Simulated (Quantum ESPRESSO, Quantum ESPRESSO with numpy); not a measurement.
```
! title: Carriers in Al5Ga3N8 (alloy, x = 0.375, one random ordering in a cell of 16 atoms, cell built by hand)
! method: DFT PBEsol, scalar-relativistic, plane waves, GBRV ultrasoft pseudopotentials
! program: Quantum ESPRESSO 7.5 and Quantum ESPRESSO with numpy post-processing
! settings of one run: cutoff 45 Ry, 4×4×4 k-mesh, fixed occupations, SCF threshold 1.00e-11 Ry
! cost: 6 runs, 24 min in all on 4 MPI ranks of Arm Neoverse V2, shared host (the runs of this entry)
! notes: The structure was built from a prototype and need not be the compound’s stable phase. Semilocal functionals usually give gaps that are too small, and light masses that are too light along with them. Spin–orbit coupling is left out, which can shift and split bands of the heavier elements.
! gap: 3.038 eV, direct
! valence-band maximum: Γ
! conduction-band minimum: Γ
! electron masses (mₑ): 0.251, 0.251, 0.359
! hole masses along [100], from the top branch down (mₑ): 12.1, 0.216
! hole masses along [001], from the top branch down (mₑ): 1.21, 1.21
! Seebeck coefficient at 300 K, n-type 1e19 cm⁻³ (x, y, z): -155, -155, -161 µV/K
! Seebeck coefficient at 300 K, p-type 1e19 cm⁻³ (x, y, z): 466, 466, 471 µV/K
CELL_PARAMETERS angstrom
-3.13016 3.13016 4.41627
3.13016 -3.13016 4.41627
3.13016 3.13016 -4.41627
ATOMIC_POSITIONS crystal
Al 0.25031 0.25031 0.50062
Al 0.25031 0.74969 0.00000
Al 0.25000 0.75000 0.50000
Ga 0.25012 0.25012 0.00000
Ga 0.74988 0.74988 0.00000
Ga 0.75000 0.25000 0.50000
Al 0.74969 0.25031 0.00000
Al 0.74969 0.74969 0.49938
N 0.36712 0.62230 0.74482
N 0.36990 0.11980 0.25010
N 0.37770 0.12253 0.74482
N 0.37770 0.63288 0.25518
N 0.88020 0.13029 0.25010
N 0.88020 0.63010 0.74990
N 0.87747 0.62230 0.25518
N 0.86971 0.11980 0.74990
```

[Launcher and loader lines and one remark on files are left out of these logs.]

[Logs are printed without paths, hosts, clocks, repeated set-up lines and the standing remarks that a program may print on its own settings, such as how far it seeks lower states.]

[Hosts, paths, dates, database ids (printed as entryN), source tags and the programs' standing remarks are cut or masked in the printed files.]
